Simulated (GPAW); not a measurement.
# Collinear magnetic orders of MnGa7As8 (GaAs32 Mn2 d4p00) with GPAW, part 2 of 2

Does MnGa7As8 (GaAs32 Mn2 d4p00) prefer parallel or opposed moments, or none?

GPAW 26.7.0; PBE; plane waves with GPAW's PAW setups, scalar-relativistic.

So far. Step 2 (Run 1 (ferro ++)): After 32 cycles the largest moment stands at 3.58 μB.

## (3) Order 2, typed as antiferro +-

An opposed order shows whether the pairs that it reverses prefer unlike signs.

order2.py

```python
import json
import numpy as np
from ase import Atoms
from ase.parallel import paropen, parprint
from gpaw import GPAW

atoms = Atoms(['Mn', 'As', 'Ga', 'As', 'Ga', 'As', 'Ga', 'As', 'Ga', 'As', 'Ga', 'As', 'Ga', 'As', 'Ga', 'As', 'Ga', 'As', 'Ga', 'As', 'Ga', 'As', 'Ga', 'As', 'Ga', 'As', 'Ga', 'As', 'Ga', 'As', 'Mn', 'As'],
    cell=[[11.306, 0.0, 0.0],
         [0.0, 11.306, 0.0],
         [0.0, 0.0, 5.653]],
    scaled_positions=[[0.0, 0.0, 0.0],
         [0.125, 0.125, 0.25],
         [0.0, 0.25, 0.5],
         [0.125, 0.375, 0.75],
         [0.25, 0.0, 0.5],
         [0.375, 0.125, 0.75],
         [0.25, 0.25, 0.0],
         [0.375, 0.375, 0.25],
         [0.0, 0.5, 0.0],
         [0.125, 0.625, 0.25],
         [0.0, 0.75, 0.5],
         [0.125, 0.875, 0.75],
         [0.25, 0.5, 0.5],
         [0.375, 0.625, 0.75],
         [0.25, 0.75, 0.0],
         [0.375, 0.875, 0.25],
         [0.5, 0.0, 0.0],
         [0.625, 0.125, 0.25],
         [0.5, 0.25, 0.5],
         [0.625, 0.375, 0.75],
         [0.75, 0.0, 0.5],
         [0.875, 0.125, 0.75],
         [0.75, 0.25, 0.0],
         [0.875, 0.375, 0.25],
         [0.5, 0.5, 0.0],
         [0.625, 0.625, 0.25],
         [0.5, 0.75, 0.5],
         [0.625, 0.875, 0.75],
         [0.75, 0.5, 0.5],
         [0.875, 0.625, 0.75],
         [0.75, 0.75, 0.0],
         [0.875, 0.875, 0.25]],
    pbc=True,
    magmoms=[4.5, 0.0, 0.0, 0.0, 0.0, 0.0, 0.0, 0.0, 0.0, 0.0, 0.0, 0.0, 0.0, 0.0, 0.0, 0.0, 0.0, 0.0, 0.0, 0.0, 0.0, 0.0, 0.0, 0.0, 0.0, 0.0, 0.0, 0.0, 0.0, 0.0, -4.5, 0.0])
atoms.calc = GPAW(mode={'name': 'pw', 'ecut': 450},
    xc='PBE',
    kpts={'size': (3, 3, 5), 'gamma': True},
    occupations={'name': 'fermi-dirac', 'width': 0.05},
    convergence={'density': 1e-05, 'energy': 1e-05},
    maxiter=200,
    mixer={'name': 'pulay', 'beta': 0.05, 'nmaxold': 6, 'weight': 50},
    symmetry={'tolerance': 1e-4},
    txt='order2.txt')
e = atoms.get_potential_energy(force_consistent=True)
res = {'free_energy': e, 'energy_sigma0': atoms.get_potential_energy(), 'fermi_energy': atoms.calc.get_fermi_level()}
res['moments'] = atoms.get_magnetic_moments().tolist()
res['total'] = atoms.get_magnetic_moment()
parprint('site moments (muB):', np.round(res['moments'], 3))
parprint(f"total moment: {res['total']:.3f} muB")
parprint(f'free energy: {e:.6f} eV')
atoms.calc.write('order2.gpw')
with paropen('results.json', 'w') as f:
    json.dump(res, f)
```

Launch:

```console
$ OMP_NUM_THREADS=1 mpirun -n 4 gpaw python order2.py > order2.log
```

Numbers of over 12 decimals in the logs are rounded to 6 here.

The log of the run:

```text
site moments (muB): [ 3.535e+00 -3.200e-02  1.400e-02  2.000e-03  1.400e-02  2.000e-03
  6.000e-03  0.000e+00 -4.000e-03  0.000e+00  0.000e+00 -3.600e-02
 -0.000e+00 -2.000e-03  4.000e-03  0.000e+00 -4.000e-03  0.000e+00
 -0.000e+00 -2.000e-03  0.000e+00 -3.600e-02  4.000e-03  0.000e+00
 -6.000e-03  3.200e-02 -1.400e-02  3.600e-02 -1.400e-02  3.600e-02
 -3.535e+00 -0.000e+00]
total moment: 0.000 muB
free energy: -142.536039 eV

--- order2.txt ---
Input parameters:
  mode=PW(ecut=450),
  convergence={'density': 1e-05, 'energy': 1e-05},
  kpts=MonkhorstPack(size=(3, 3, 5), gamma=True),
  maxiter=200,
  mixer=Pulay(name='pulay', nmaxold=6, beta=0.05, weight=50, sigma=0.015, g_ss=None),
  occupations=Occupations(name='fermi-dirac', width=0.05),
  symmetry=Symmetry(tolerance=0.0001),
  xc=XC(name='PBE')

Diagonalizing LCAO Hamiltonian
Converting LCAO to pw mode
        .---------------------------.
       /|                           |
      / |                           |
     /  |  As            As         |
    /   |       As            As    |
   /  Ga|           Ga              |
  /    As         As As         As  |
 *      .--Ga-------------Ga--------.
 |     / As As         As As       /
 | Ga /      Ga  Ga        Mn     /
 |   Ga Ga    As   Ga Ga    As   /
 |  /As            As           /
 | /      Ga            Ga     /
 |/                           /
 Mn------------Ga------------*

Atoms  # Å, Bohr magnetons
|    | symbol |        x |        y |        z |    initial magnetic moments |
|----|--------|----------|----------|----------|-----------------------------|
|  0 |     Mn | 0.000000 | 0.000000 | 0.000000 | ( 0.0000,  0.0000,  4.5000) |
|  1 |     As | 1.413250 | 1.413250 | 1.413250 | ( 0.0000,  0.0000,  0.0000) |
|  2 |     Ga | 0.000000 | 2.826500 | 2.826500 | ( 0.0000,  0.0000,  0.0000) |
|  3 |     As | 1.413250 | 4.239750 | 4.239750 | ( 0.0000,  0.0000,  0.0000) |
|  4 |     Ga | 2.826500 | 0.000000 | 2.826500 | ( 0.0000,  0.0000,  0.0000) |
|  5 |     As | 4.239750 | 1.413250 | 4.239750 | ( 0.0000,  0.0000,  0.0000) |
|  6 |     Ga | 2.826500 | 2.826500 | 0.000000 | ( 0.0000,  0.0000,  0.0000) |
|  7 |     As | 4.239750 | 4.239750 | 1.413250 | ( 0.0000,  0.0000,  0.0000) |
|  8 |     Ga | 0.000000 | 5.653000 | 0.000000 | ( 0.0000,  0.0000,  0.0000) |
|  9 |     As | 1.413250 | 7.066250 | 1.413250 | ( 0.0000,  0.0000,  0.0000) |
| 10 |     Ga | 0.000000 | 8.479500 | 2.826500 | ( 0.0000,  0.0000,  0.0000) |
| 11 |     As | 1.413250 | 9.892750 | 4.239750 | ( 0.0000,  0.0000,  0.0000) |
| 12 |     Ga | 2.826500 | 5.653000 | 2.826500 | ( 0.0000,  0.0000,  0.0000) |
| 13 |     As | 4.239750 | 7.066250 | 4.239750 | ( 0.0000,  0.0000,  0.0000) |
| 14 |     Ga | 2.826500 | 8.479500 | 0.000000 | ( 0.0000,  0.0000,  0.0000) |
| 15 |     As | 4.239750 | 9.892750 | 1.413250 | ( 0.0000,  0.0000,  0.0000) |
| 16 |     Ga | 5.653000 | 0.000000 | 0.000000 | ( 0.0000,  0.0000,  0.0000) |
| 17 |     As | 7.066250 | 1.413250 | 1.413250 | ( 0.0000,  0.0000,  0.0000) |
| 18 |     Ga | 5.653000 | 2.826500 | 2.826500 | ( 0.0000,  0.0000,  0.0000) |
| 19 |     As | 7.066250 | 4.239750 | 4.239750 | ( 0.0000,  0.0000,  0.0000) |
| 20 |     Ga | 8.479500 | 0.000000 | 2.826500 | ( 0.0000,  0.0000,  0.0000) |
| 21 |     As | 9.892750 | 1.413250 | 4.239750 | ( 0.0000,  0.0000,  0.0000) |
| 22 |     Ga | 8.479500 | 2.826500 | 0.000000 | ( 0.0000,  0.0000,  0.0000) |
| 23 |     As | 9.892750 | 4.239750 | 1.413250 | ( 0.0000,  0.0000,  0.0000) |
| 24 |     Ga | 5.653000 | 5.653000 | 0.000000 | ( 0.0000,  0.0000,  0.0000) |
| 25 |     As | 7.066250 | 7.066250 | 1.413250 | ( 0.0000,  0.0000,  0.0000) |
| 26 |     Ga | 5.653000 | 8.479500 | 2.826500 | ( 0.0000,  0.0000,  0.0000) |
| 27 |     As | 7.066250 | 9.892750 | 4.239750 | ( 0.0000,  0.0000,  0.0000) |
| 28 |     Ga | 8.479500 | 5.653000 | 2.826500 | ( 0.0000,  0.0000,  0.0000) |
| 29 |     As | 9.892750 | 7.066250 | 4.239750 | ( 0.0000,  0.0000,  0.0000) |
| 30 |     Mn | 8.479500 | 8.479500 | 0.000000 | ( 0.0000,  0.0000, -4.5000) |
| 31 |     As | 9.892750 | 9.892750 | 1.413250 | ( 0.0000,  0.0000,  0.0000) |

Unit cell  # Å
| periodic |         x |         y |        z |   lengths |    angles |
|----------|-----------|-----------|----------|-----------|-----------|
|      yes | 11.306000 |  0.000000 | 0.000000 | 11.306000 | 90.000000 |
|      yes |  0.000000 | 11.306000 | 0.000000 | 11.306000 | 90.000000 |
|      yes |  0.000000 |  0.000000 | 5.653000 |  5.653000 | 90.000000 |

Number of symmetries: 2

BZ-sampling:
  Number of BZ points: 45
  Number of IBZ points: 16

  Monkhorst-Pack size: [3, 3, 5]
  Monkhorst-Pack shift: [0, 0, 0]

Plane wave coefficients: 15715
Cutoff: 450.000000 eV

Spin-components: 2 (collinear spins)
Bands:           96
Projectors:      162
Spin-degeneracy: 1
Datatype:        complex128

Parallelization:
  kpt:    4
  domain: 1
  band:   1

Density:
  Valence electrons: 152.0
  Components: 2
  Grid points: [56 56 28]
  Charge: 0.0  # |e|

Potential:
  Grid points: [56 56 28]

[... setups left out ...]
Reference energy: -1787461.155153  # eV

eigensolver:
  PPCG
  Converge bands: occupied
  niter=2

density mixing:
  Pulay-Mixer
  Linear mixing parameters: 0.05
  Old densities: 6
  Fourier metric: weight=50, sigma=0.015

occupation numbers:
  Fermi-Dirac:
    width: 0.0500  # eV

poisson solver:
  ecut: 3600.000000  # eV

xc functional:
  name: PBE with 2 nearest neighbor stencil

convergence criteria:
- Maximum integral of absolute [dens]ity change: 1e-05 electrons / valence electron
- Maximum [total energy] change in last 3 cyles: 1e-05 eV / valence electron
- Maximum integral of absolute [eigenst]ate change: 4e-08 eV^2 / valence electron
maximum number of iterations: 200

SCF iterations
|iter     |      energy | eigst |  dens |  magmom |
|---------|-------------|-------|-------|---------|
|iter:   1|       0s | -143.921771 | -0.02 |       |  +0.0000|
|iter:   2|      31s | -143.351173 | -1.46 | -0.92 |  +0.0000|
|iter:   3|      63s | -142.877731 | -1.91 | -0.96 |  -0.0000|
|iter:   4|      95s | -142.637625 | -1.08 | -1.02 |  -0.0000|
|iter:   5|     127s | -142.553012 | -2.45 | -1.46 |  -0.0000|
|iter:   6|     159s | -142.537620 | -2.89 | -1.48 |  -0.0000|
|iter:   7|     191s | -142.473545 | -2.72 | -1.63 |  -0.0000|
|iter:   8|     223s | -142.493973 | -2.71 | -1.79 |  +0.0000|
|iter:   9|     255s | -142.492488 | -4.14 | -2.30 |  -0.0000|
|iter:  10|     287s | -142.490351 | -3.87 | -2.35 |  -0.0000|
[... 15 iterations left out ...]
|iter:  26|     763s | -142.492228c| -7.45c| -3.98 |  +0.0000|
|iter:  27|     795s | -142.492224c| -7.33 | -4.12 |  -0.0000|
|iter:  28|     827s | -142.492221c| -7.66c| -4.39 |  +0.0000|
|iter:  29|     842s | -142.492220c| -8.45c| -4.66 |  +0.0000|
|iter:  30|     858s | -142.492220c| -8.51c| -4.69 |  +0.0000|
|iter:  31|     874s | -142.492221c| -8.42c| -4.71 |  -0.0000|
|iter:  32|     890s | -142.492221c| -8.83c| -4.81 |  +0.0000|
|iter:  33|     905s | -142.492220c| -8.75c| -4.84 |  -0.0000|
|iter:  34|     922s | -142.492220c| -8.95c| -4.94 |  -0.0000|
|iter:  35|     937s | -142.492220c| -9.10c| -5.08c|  +0.0000|

Converged in 35 steps
Energy contributions relative to reference atoms: (reference = -1787461.155153)

Energy contributions:
  Kinetic:         414.916268
  Coulomb:        -368.230665
  Zero:              0.563753
  External:          0.000000
  Xc:             -189.697757
  Entropy:          -0.087638
  Spinorbit:         0.000000
  ----------------------------
  Free energy:    -142.536039
  Extrapolated:   -142.492220

dipole moment: (-112.156384, -112.156384, -111.975436)  # |e|*Ang

Total magnetic moment: (0.000000, 0.000000, 0.000000)

Local magnetic moments
|        x |        y |         z |
|----------|----------|-----------|
| 0.000000 | 0.000000 |  3.534664 |  # Mn   0
| 0.000000 | 0.000000 | -0.031685 |  # As   1
| 0.000000 | 0.000000 |  0.014070 |  # Ga   2
| 0.000000 | 0.000000 |  0.001580 |  # As   3
| 0.000000 | 0.000000 |  0.014070 |  # Ga   4
| 0.000000 | 0.000000 |  0.001580 |  # As   5
| 0.000000 | 0.000000 |  0.006404 |  # Ga   6
| 0.000000 | 0.000000 |  0.000000 |  # As   7
| 0.000000 | 0.000000 | -0.004125 |  # Ga   8
| 0.000000 | 0.000000 |  0.000000 |  # As   9
| 0.000000 | 0.000000 |  0.000000 |  # Ga  10
| 0.000000 | 0.000000 | -0.036027 |  # As  11
[...]
| 0.000000 | 0.000000 | -0.006404 |  # Ga  24
| 0.000000 | 0.000000 |  0.031685 |  # As  25
| 0.000000 | 0.000000 | -0.014070 |  # Ga  26
| 0.000000 | 0.000000 |  0.036027 |  # As  27
| 0.000000 | 0.000000 | -0.014070 |  # Ga  28
| 0.000000 | 0.000000 |  0.036027 |  # As  29
| 0.000000 | 0.000000 | -3.534664 |  # Mn  30
| 0.000000 | 0.000000 | -0.000000 |  # As  31

Fermi level: 4.801
Eigenvalues  # (at kpt = [0.000, 0.000, 0.000])
| band index |      eig [eV] | occ [0-1] |      eig [eV] | occ [0-1] |
|------------|---------------|-----------|---------------|-----------|
|          0 |       -76.120 |     1.000 |       -76.120 |     1.000 |
|        ... |               |           |               |           |
|         66 |         3.281 |     1.000 |         3.281 |     1.000 |
|         67 |         3.388 |     1.000 |         3.388 |     1.000 |
|         68 |         3.496 |     1.000 |         3.496 |     1.000 |
|         69 |         3.579 |     1.000 |         3.579 |     1.000 |
|         70 |         3.813 |     1.000 |         3.813 |     1.000 |
|         71 |         3.918 |     1.000 |         3.918 |     1.000 |
|         72 |         3.990 |     1.000 |         3.990 |     1.000 |
|         73 |         4.193 |     1.000 |         4.193 |     1.000 |
|         74 |         4.905 |     0.110 |         4.905 |     0.110 |
|         75 |         5.016 |     0.014 |         5.016 |     0.014 |
|         76 |         5.125 |     0.002 |         5.125 |     0.002 |
|         77 |         5.703 |     0.000 |         5.703 |     0.000 |
|         78 |         5.706 |     0.000 |         5.706 |     0.000 |
|         79 |         5.861 |     0.000 |         5.861 |     0.000 |
|         80 |         6.216 |     0.000 |         6.216 |     0.000 |
|         81 |         6.320 |     0.000 |         6.320 |     0.000 |
|        ... |               |           |               |           |
|         95 |         8.170 |     0.000 |         8.170 |     0.000 |

No gap
No difference between direct/indirect transitions
```

Run time: 16 min. Hardware: 4 MPI ranks of Arm Neoverse V1, shared host; peak memory 2.6 GiB.

Spin moment in the augmentation sphere by element, in μB:

```
element  atoms  mean  spread (r.m.s.)  least  largest
     Mn      2  0.00             3.53  -3.53     3.53
     As     16  0.00             0.02  -0.04     0.04
     Ga     14  0.00             0.01  -0.01     0.01
```

The atoms farthest from the mean of their element:

```
atom       x, y, z (Å)  spin moment in the augmentation sphere (μB)
 Mn1  0.00, 0.00, 0.00                                         3.53
Mn31  8.48, 8.48, 0.00                                        -3.53
As22  9.89, 1.41, 4.24                                        -0.04
As28  7.07, 9.89, 4.24                                         0.04
As30  9.89, 7.07, 4.24                                         0.04
As12  1.41, 9.89, 4.24                                        -0.04
As26  7.07, 7.07, 1.41                                         0.03
 As2  1.41, 1.41, 1.41                                        -0.03
```

This step gave:

- magnetization: 0 μB
- final state: antiferromagnetic

It lies 124 meV a seeded atom over the first start, and its largest moment is 3.53 μB against 3.58 μB.

## (4) The states side by side

These are free energies at a smearing of 0.05 eV, so its entropy term is in the differences. They are divided by the number of seeded atoms, so that cells of unlike size compare.

Orders:

```
       start        final state  typed order kept  energy over the lowest (meV a seeded atom)  largest site moment (μB)  net moment (μB a primitive cell)  mesh matched  CPU time (s)
    ferro ++      ferromagnetic               yes                                           0                     3.584                                 8           yes          3756
antiferro +-  antiferromagnetic               yes                                       124.3                     3.535                                 0           yes          3933
```

## (5) Outcome

```yaml
lowest_state_found: ferromagnetic (typed ferro ++)
largest_site_moment: 3.58 μB
next_state: antiferromagnetic, 124 meV a seeded atom higher
```

In words: The lowest state found is ferromagnetic, reached from the start ferro ++, with moments up to 3.58 μB. The next state costs 124 meV a seeded atom. Only 2 starts are shown; other collinear patterns, canted and longer-period orders are not.

[Logs and program files are shortened in this print: banners, set-up blocks, solver, clock and traceback lines can be left out without a mark of their own.]

[Logs are printed without paths, hosts, clocks, repeated set-up lines and the standing remarks that a program may print on its own settings, such as how far it seeks lower states.]

[Hosts, paths, dates, database ids (printed as entryN), source tags and the programs' standing remarks are cut or masked in the printed files.]

[Where a cell is said to come from a database of computed structures, the database is the Materials Project.]
